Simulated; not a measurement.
# BSe (built on the sites of a database entry of GaS): from the cell to its phonons

Aim: the vibrations of BSe (built on the sites of a database entry of GaS), their spectra, and whether the structure is stable.

Calculated with an electronic-structure code; DFT PBEsol, scalar-relativistic, plane waves, PAW.

This is a report of a sequence of runs, with most program output left out.

The structure was built from a prototype and need not be the compound's stable phase.

## 1. The starting structure

The structure is trigonal, space group R-3m (No. 166). The conventional cell has a = 3.373 Å, b = 3.373 Å, c = 22.435 Å, α = 90.00°, β = 90.00°, γ = 120.00°. Nearest to B lie 3 Se at 2.19 Å. Nearest to Se lie 3 B at 2.19 Å. Farther neighbours and most contacts between anions are not listed.

## 2. Coarse relaxation

A rough relaxation comes first, because large forces or stress need no tight tolerances yet.

Contents of input.yaml:

```yaml
crystal:
  lattice:
    - [1.68658, 0.97375, 7.47832]
    - [-1.68658, 0.97375, 7.47832]
    - [0.0, -1.9475, 7.47832]
  atoms:
    - { symbol: B, position: [0.94917581, 0.94917581, 0.94917581] }
    - { symbol: B, position: [0.05082419, 0.05082419, 0.05082419] }
    - { symbol: Se, position: [0.23805187, 0.23805187, 0.23805187] }
    - { symbol: Se, position: [0.76194813, 0.76194813, 0.76194813] }
kpoints:
  mp_grid: { grid: [9, 9, 9] }
hamiltonian:
  xc: pbesol
scf:
  occupations: { method: gaussian, width: 0.1 }
output:
  forces: true
  stress: true
  eigenvalues: true
relax:
  adjacent_minimum: "off"
  f_tol: 0.05
  max_steps: 80
  cell: { stress_tol: 0.5 }
```

Launch:

```bash
$ dft run input.yaml --threads 8 --pin off --max-ram 14336MiB --backend cpu --events-out ev --progress --plain --runs-dir out
```

The job ended after 6.6 s (8 threads of INTEL XEON PLATINUM 8581C at 2.10GHz (Emerald Rapids), shared host; peak memory 0.58 GiB).

The steps of the relaxation:

```csv
step,energy less that of the first step (eV),largest force component (eV/Å),pressure (GPa),volume (Å³)
1,0.0000,1.6805,-14.73,73.69
2,-1.5865,1.0993,-7.93,67.03
3,-0.7523,9.3947,12.53,61.82
4,-1.7818,1.1524,-2.46,64.87
5,-1.8210,0.1023,2.36,62.57
6,-1.8320,0.0855,0.03,63.93
7,-1.8366,0.0157,0.19,65.11
8*,-1.8340,0.0163,0.15,65.11
```

Relaxation steps marked * repeat the geometry before them on a plane-wave basis chosen anew for their cell, so energy and pressure can jump there. Relaxation step 3 was tried and not accepted.

The run keeps the 12 symmetry operations that it works with, so distortions that break them were not tested.

```csv
"conventional cell, symmetrised",before,after,change
a (Å),3.373,3.240,-4.0 %
b (Å),3.373,3.240,-4.0 %
c (Å),22.435,21.489,-4.2 %
volume (Å³/atom),18.42,16.28,-11.6 %
```

The atoms that moved most (Å, as changes of fractional coordinates times the final cell):

```csv
atom,dx,dy,dz,length
Se3,0.000,0.000,0.288,0.288
Se4,0.000,0.000,-0.288,0.288
B2,0.000,0.000,-0.253,0.253
B1,0.000,0.000,0.253,0.253
```

The relaxed structure:

```xyz
4
Lattice="1.6199 0.9352 7.1631 -1.6199 0.9352 7.1631 0.0000 -1.8704 7.1631" Properties=species:S:1:pos:R:3 pbc="T T T"
B     0.0000    0.0000   20.6502
B     0.0000    0.0000    0.8390
Se    0.0000    0.0000    5.4033
Se    0.0000    0.0000   16.0859
```

Numbers from this step:

```yaml
pressure: 0.1542 GPa
gap_on_the_k_mesh: 1.833 eV
volume_per_atom: 16.28 Å³
direct_gap_on_mesh: 2.930 eV
```

In this step the volume went from 18.42 to 16.28 Å³/atom.

## 3. Relaxation

The cell and atoms are relaxed, since residual forces and stress would shift the frequencies.

Contents of input.yaml:

```yaml
crystal:
  lattice:
    - [1.6198557846, 0.9352241733, 7.1630722595]
    - [-1.6198557846, 0.9352241733, 7.1630722595]
    - [0.0, -1.8704483466, 7.1630722595]
  atoms:
    - { symbol: B, position: [0.9609558956, 0.9609558956, 0.9609558956] }
    - { symbol: B, position: [0.0390441044, 0.0390441044, 0.0390441044] }
    - { symbol: Se, position: [0.2514412765, 0.2514412765, 0.2514412765] }
    - { symbol: Se, position: [0.7485587235, 0.7485587235, 0.7485587235] }
kpoints:
  mp_grid: { grid: [9, 9, 9] }
hamiltonian:
  xc: pbesol
scf:
  occupations: { method: gaussian, width: 0.02 }
output:
  forces: true
  stress: true
  eigenvalues: true
  write_density: true
  write_potential: true
  elf: true
  volumetric_format: npy
relax:
  adjacent_minimum: "off"
  f_tol: 0.005
  max_steps: 80
  cell: { stress_tol: 0.05 }
```

It took 3.8 s on 8 threads; peak memory 0.58 GiB; 24 s of CPU time.

Step by step:

```csv
step,energy less that of the first step (eV),largest force component (eV/Å),pressure (GPa),volume (Å³)
1,0.0000,0.0162,0.15,65.11
2,-0.0004,0.0184,0.10,65.48
3,-0.0004,0.0097,-0.04,66.24
4,-0.0004,0.0030,0.00,66.24
5*,-0.0012,0.0031,0.01,66.24
```

Relaxation steps marked * repeat the geometry before them on a plane-wave basis chosen anew for their cell, so energy and pressure can jump there.

The run keeps the 12 symmetry operations that it works with, so distortions that break them were not tested.

```csv
"conventional cell, symmetrised",before,after,change
a (Å),3.240,3.239,-0.0 %
b (Å),3.240,3.239,-0.0 %
c (Å),21.489,21.877,+1.8 %
volume (Å³/atom),16.28,16.56,+1.7 %
```

The atoms that moved most (Å, as changes of fractional coordinates times the final cell):

```csv
atom,dx,dy,dz,length
Se4,0.000,0.000,-0.029,0.029
Se3,0.000,0.000,0.029,0.029
B1,0.000,0.000,0.014,0.014
B2,0.000,0.000,-0.014,0.014
```

Final coordinates:

```xyz
4
Lattice="1.6193 0.9349 7.2923 -1.6193 0.9349 7.2923 0.0000 -1.8698 7.2923" Properties=species:S:1:pos:R:3 pbc="T T T"
B     0.0000    0.0000   21.0368
B     0.0000    0.0000    0.8399
Se    0.0000    0.0000    5.5293
Se    0.0000    0.0000   16.3475
```

Numbers from this step:

| Item | Value |
| --- | --- |
| pressure | 0.01038 GPa |
| gap on the k-mesh | 1.955 eV |
| volume per atom | 16.56 Å³ |
| direct gap on mesh | 2.975 eV |

ELF in the ac plane of the conventional cell at fractional y = 0.000, with atoms of B and Se within 0.2 Å of it. It is the smooth field of the valence electrons, not physical close to the nuclei.

Values, 24 rows by 14 columns, each cell a mean:
```
0.44 0.47 0.57 0.59 0.49 0.35 0.27 0.25 0.28 0.39 0.53 0.59 0.53 0.46
0.29 0.37 0.54 0.65 0.68 0.65 0.62 0.61 0.63 0.67 0.68 0.63 0.48 0.34
0.11 0.13 0.20 0.33 0.48 0.62 0.68 0.70 0.67 0.58 0.44 0.28 0.16 0.12
0.06 0.05 0.05 0.07 0.13 0.21 0.27 0.30 0.26 0.18 0.11 0.06 0.05 0.06
0.76 0.73 0.66 0.54 0.36 0.16 0.06 0.03 0.07 0.23 0.42 0.58 0.69 0.74
0.58 0.64 0.75 0.78 0.69 0.46 0.23 0.16 0.28 0.54 0.72 0.77 0.71 0.61
0.44 0.52 0.65 0.73 0.71 0.59 0.45 0.39 0.48 0.64 0.72 0.71 0.61 0.49
0.31 0.31 0.30 0.31 0.34 0.37 0.40 0.40 0.39 0.35 0.32 0.30 0.30 0.31
0.03 0.04 0.09 0.19 0.33 0.48 0.56 0.59 0.55 0.43 0.28 0.15 0.07 0.03
0.04 0.07 0.18 0.37 0.58 0.73 0.80 0.82 0.79 0.69 0.52 0.31 0.13 0.06
0.03 0.05 0.13 0.28 0.47 0.62 0.69 0.71 0.68 0.58 0.42 0.24 0.10 0.05
0.01 0.02 0.03 0.07 0.13 0.20 0.24 0.25 0.23 0.18 0.12 0.07 0.03 0.02
0.02 0.03 0.06 0.12 0.21 0.30 0.35 0.36 0.34 0.27 0.17 0.09 0.04 0.02
0.04 0.06 0.15 0.32 0.50 0.64 0.71 0.73 0.70 0.61 0.45 0.26 0.10 0.05
0.04 0.07 0.18 0.36 0.56 0.73 0.80 0.82 0.79 0.68 0.51 0.30 0.12 0.06
0.03 0.04 0.08 0.15 0.27 0.41 0.50 0.53 0.48 0.37 0.24 0.13 0.06 0.04
0.41 0.41 0.41 0.41 0.41 0.40 0.40 0.40 0.40 0.41 0.42 0.41 0.41 0.42
0.37 0.46 0.64 0.73 0.71 0.59 0.43 0.36 0.47 0.64 0.73 0.72 0.58 0.42
0.70 0.74 0.79 0.79 0.67 0.42 0.19 0.12 0.23 0.51 0.72 0.80 0.79 0.73
0.63 0.60 0.52 0.40 0.26 0.11 0.04 0.03 0.05 0.15 0.30 0.44 0.55 0.61
0.03 0.03 0.05 0.09 0.19 0.31 0.39 0.42 0.37 0.27 0.16 0.08 0.04 0.03
0.16 0.18 0.26 0.39 0.53 0.64 0.68 0.69 0.67 0.60 0.49 0.35 0.24 0.18
0.23 0.32 0.52 0.66 0.68 0.64 0.59 0.58 0.60 0.66 0.68 0.63 0.46 0.29
0.61 0.62 0.65 0.61 0.45 0.28 0.19 0.17 0.21 0.33 0.51 0.64 0.65 0.62
```
Columns run along a (3.2 Å), rows up along c (21.9 Å), edges of the conventional cell, whose origin can differ from the input's. Atoms in or near the plane, at fractional coordinates: B at (0.00, 0.96), B at (0.00, 0.04), Se at (0.00, 0.25), Se at (0.00, 0.75).

Electrostatic potential energy in the ac plane of the conventional cell at fractional y = 0.000, with atoms of B and Se within 0.2 Å of it. With pseudopotentials it is smooth inside the atoms' cores, unlike the true potential.

Ten even steps from '_' (-15 eV) to '@' (13 eV), each cell a mean:
```
____::++%%%%%%@@%%%%##==..__
::::==**##**++==++**##++--::
@@@@@@%%%%##****####%%@@@@@@
@@@@@@@@@@@@@@@@@@@@@@@@@@@@
%%%%@@@@@@@@@@@@@@@@@@@@%%%%
----::::++%%%%@@%%##==::::--
--::::::++##########==::::--
%%%%%%%%%%%%%%%%%%%%%%%%%%%%
@@@@@@@@%%%%####%%%%%%@@@@@@
@@@@%%%%##**====++**##%%%%@@
@@@@@@%%%%####**####%%@@@@@@
@@@@@@@@@@@@@@@@@@@@@@@@@@@@
@@@@@@@@@@@@@@@@@@@@@@@@@@@@
@@@@@@%%##****++**##%%%%@@@@
@@@@%%%%##**++++++**##%%@@@@
@@@@@@@@@@%%%%%%%%%%@@@@@@@@
**####%%%%%%%%%%%%%%%%%%##**
==--....==##%%%%##**--..::--
------==**%%@@@@@@%%++------
@@@@@@@@@@@@@@@@@@@@@@@@@@@@
@@@@@@@@@@@@@@@@@@@@@@@@@@@@
%%%%%%%%##**++++**##%%%%%%%%
__..::++##****++******==::..
....--**%%@@@@@@@@%%%%++::..
```
Columns run along a (3.2 Å; values clipped at the 3rd and 97th percentile), rows up along c (21.9 Å), edges of the conventional cell, whose origin can differ from the input's. Atoms in or near the plane, at fractional coordinates: B at (0.00, 0.96), B at (0.00, 0.04), Se at (0.00, 0.25), Se at (0.00, 0.75).

Valence density in the ac plane of the conventional cell at fractional y = 0.000, with atoms of B and Se within 0.2 Å of it. It is the smooth field of the valence electrons, not physical close to the nuclei.

Ten steps, logarithmic in the rise over the least value, from '_' (0 e/Å³) to '@' (20 e/Å³), each cell a mean:
```
----::::............::::----
::::::::::::::::::::::::::::
______......::::........____
____________________________
......________________......
@@%%++--::....__....::==**%%
@@%%++--::::......::--==**%%
............................
________....::::::....______
____....::::------::....____
________....::::::....______
____________________________
____________________________
______....::::::::::....____
______..::::------::....____
________..............______
::........................::
@@%%**==::::......::--==##@@
%%##++--::..______..::--++##
....______________________..
____________________________
__........::::::::..........
::::::::::::::::::::::::::::
------::....____......::----
```
Columns run along a (3.2 Å), rows up along c (21.9 Å), edges of the conventional cell, whose origin can differ from the input's. Atoms in or near the plane, at fractional coordinates: B at (0.00, 0.96), B at (0.00, 0.04), Se at (0.00, 0.25), Se at (0.00, 0.75).

In this step the volume went from 16.28 to 16.56 Å³/atom.

## 4. Tight relaxation

Phonons need a cell at rest on their own settings, so the relaxation is repeated with tight tolerances on forces and stress on the k mesh and occupations of the first response run.

Contents of input.yaml:

```yaml
crystal:
  lattice:
    - [1.6192863334, 0.9348954005, 7.2922583645]
    - [-1.6192863334, 0.9348954005, 7.2922583645]
    - [0.0, -1.869790801, 7.2922583645]
  atoms:
    - { symbol: B, position: [0.9616058022, 0.9616058022, 0.9616058022] }
    - { symbol: B, position: [0.0383941978, 0.0383941978, 0.0383941978] }
    - { symbol: Se, position: [0.2527460348, 0.2527460348, 0.2527460348] }
    - { symbol: Se, position: [0.7472539652, 0.7472539652, 0.7472539652] }
kpoints:
  mp_grid: { grid: [9, 9, 9] }
hamiltonian:
  xc: pbesol
scf:
  occupations: { method: fixed }
output:
  forces: true
  stress: true
  eigenvalues: true
relax:
  adjacent_minimum: "off"
  f_tol: 0.001
  max_steps: 60
  cell: { stress_tol: 0.01 }
```

Elapsed: 4.6 s, on 8 threads; peak memory 0.58 GiB; 30 s of CPU time.

Relaxation path:

```csv
step,energy less that of the first step (eV),largest force component (eV/Å),pressure (GPa),volume (Å³)
1,0.0000,0.0031,0.01,66.24
2,0.0000,0.0021,0.00,66.30
3,0.0001,0.0015,0.00,66.37
4,0.0001,0.0006,0.00,66.39
5*,0.0000,0.0005,0.00,66.39
6,0.0000,0.0004,0.00,66.46
7*,0.0000,0.0004,0.00,66.46
```

Relaxation steps marked * repeat the geometry before them on a plane-wave basis chosen anew for their cell, so energy and pressure can jump there.

Forces are held to the 12 operations that the run works with; a distortion that breaks them can't arise in this run.

```csv
"conventional cell, symmetrised",before,after,change
a (Å),3.239,3.238,-0.0 %
b (Å),3.239,3.238,-0.0 %
c (Å),21.877,21.951,+0.3 %
volume (Å³/atom),16.56,16.61,+0.3 %
```

The relaxed structure:

```xyz
4
Lattice="1.6192 0.9349 7.3171 -1.6192 0.9349 7.3171 0.0000 -1.8697 7.3171" Properties=species:S:1:pos:R:3 pbc="T T T"
B     0.0000    0.0000   21.1111
B     0.0000    0.0000    0.8400
Se    0.0000    0.0000    5.5540
Se    0.0000    0.0000   16.3972
```

Numbers from this step:

- pressure: 4.08e-5 GPa
- gap on the k-mesh: 1.976 eV
- volume per atom: 16.61 Å³
- direct gap on mesh: 2.982 eV

The largest force component left is 0.37 meV/Å and the pressure is 0.000 GPa, within the tolerances set. The cell now holds 16.61 Å³/atom.

## 5. Linear response at the zone centre

The zone centre comes first: it holds the modes that light can see, as far as symmetry allows. The response to a homogeneous field gives the Born charges and the dielectric tensor, and its change with displacement the Raman tensors.

Contents of input.yaml:

```yaml
crystal:
  lattice:
    - [1.6192365128, 0.9348666365, 7.3170530115]
    - [-1.6192365128, 0.9348666365, 7.3170530115]
    - [0.0, -1.8697332731, 7.3170530115]
  atoms:
    - { symbol: B, position: [0.9617314201, 0.9617314201, 0.9617314201] }
    - { symbol: B, position: [0.0382685799, 0.0382685799, 0.0382685799] }
    - { symbol: Se, position: [0.2530146441, 0.2530146441, 0.2530146441] }
    - { symbol: Se, position: [0.7469853559, 0.7469853559, 0.7469853559] }
kpoints:
  mp_grid: { grid: [9, 9, 9] }
hamiltonian:
  xc: pbesol
scf:
  occupations: { method: fixed }
output:
  eigenvalues: true
phonons:
  method: dfpt
  dielectric: true
  rigid_motions: translations
  raman: true
```

The job ended after 4.2 min (8 threads; peak memory 3.3 GiB; 32 min of CPU time).

Numbers from this step:

```yaml
sum_rule_residual_before_enforcement: 1.02e-4 eV/Å²
miss_of_the_charge_sum_rule: 0.004079 e
estimated_error_of_the_dielectric_tensor: 0.03203
estimated_error_of_the_born_charges: 0.01793 e
point_group: -3m
highest_optical_mode_at_the_zone_centre_no_lo_to_term: 1033 cm⁻¹
lowest_optical_zone_centre_mode: 126.2 cm⁻¹
mean_high_frequency_dielectric_constant: 7.055
largest_born_charge_third_of_the_trace: 0.63 e
mean_static_dielectric_constant: 7.342
top_of_the_zone_centre_spectrum_with_the_field: 1033 cm⁻¹
```

Without the LO-TO term. Patterns of degenerate modes are one choice out of their space. Modes at Γ, with each element's share of the kinetic energy:

```csv
mode,frequency (cm⁻¹),symmetry,B %,Se %
1,0.0,acoustic,12,88
2,0.0,acoustic,12,88
3,0.0,acoustic,12,88
4,126.2,Eg,6,94
5,126.2,Eg,6,94
6,193.4,A1g,1,99
7,552.4,Eu,88,12
8,552.4,Eu,88,12
9,592.7,Eg,94,6
10,592.7,Eg,94,6
11,596.1,A2u,88,12
12,1033.2,A1g,99,1
```

Displacements in mode 5 (126.2 cm⁻¹), the largest set to 1:
```
B1   0.11  0.71  0.00
B2  -0.11 -0.71  0.00
Se3  0.16  1.00  0.00
Se4 -0.16 -1.00  0.00
```

Displacements in mode 8 (552.4 cm⁻¹), the largest set to 1:
```
B1   0.03  1.00  0.00
B2   0.03  1.00  0.00
Se3  0.00 -0.14  0.00
Se4  0.00 -0.14  0.00
```

Optical modes at the zone centre, without and with the macroscopic field of the longitudinal modes; each column is sorted by frequency, so a row need not hold one and the same mode. Modes with and without the field, by row:

```csv
rank among optical modes,no field (cm⁻¹),"q along (1, 0, 0) (cm⁻¹)","q along (0, 0, 1) (cm⁻¹)"
1,126.2,126.2,126.2
2,126.2,126.2,126.2
3,193.4,193.4,193.4
4,552.4,552.4,552.4
5,552.4,566.4,552.4
6,592.7,592.7,592.7
7,592.7,592.7,592.7
8,596.1,596.1,596.2
9,1033,1033,1033
```

Born charge (rows field, columns displacement) (e), principal values of the symmetric part by kind of site:

```csv
atom,atoms with these values,low,middle,high,mean
B1,2,0.0518,0.9191,0.9191,0.6300
Se3,2,-0.9191,-0.9191,-0.0518,-0.6300
```

In full for Se3:

```
-0.9191  0.0000  0.0000
 0.0000 -0.9191  0.0000
 0.0000  0.0000 -0.0518
```

High-frequency dielectric tensor:

```
8.38 0.00 0.00
0.00 8.38 0.00
0.00 0.00 4.41
```

Static dielectric tensor (ions relaxed, fixed cell):

```
8.81 0.00 0.00
0.00 8.81 0.00
0.00 0.00 4.41
```

Transverse modes. Lines of the infrared spectrum (strongest = 100):

```csv
position (cm⁻¹),label,relative intensity
126,Eg,0.0
193,A1g,0.0
552,Eu,100
593,Eg,0.0
596,A2u,0.2
1033,A1g,0.0
```

Activity x (w_L - w)^4 (n + 1)/w, 532 nm, 300 K; modes without the macroscopic field alone. Lines of the Raman spectrum (strongest = 100):

```csv
position (cm⁻¹),label,relative intensity
126,Eg,1.1
193,A1g,16
552,Eu,0.0
593,Eg,100
596,A2u,0.0
1033,A1g,31
```

Before it was imposed, the acoustic sum rule was missed by 1.0e-4 eV/Å² and the charge sum rule by 0.0041 e. Small misses are needed for a sound result but don't prove that mesh and cutoff are converged. The lowest optical mode is real, 126 cm⁻¹.

The log warns of the k mesh: “the force constants stand on the 9×9×9 k-mesh, whose period is 12.26 times the interband length at k = (0.4444, 0.4444, 0.4444), direct gap 3.326 eV, under 14: take them and everything formed from them as unconverged”.

[end of part 1 of 2]

[Logs are printed without paths, hosts, clocks, repeated set-up lines and the standing remarks that a program may print on its own settings, such as how far it seeks lower states.]

[Hosts, paths, dates, database ids (printed as entryN), source tags and the programs' standing remarks are cut or masked in the printed files.]
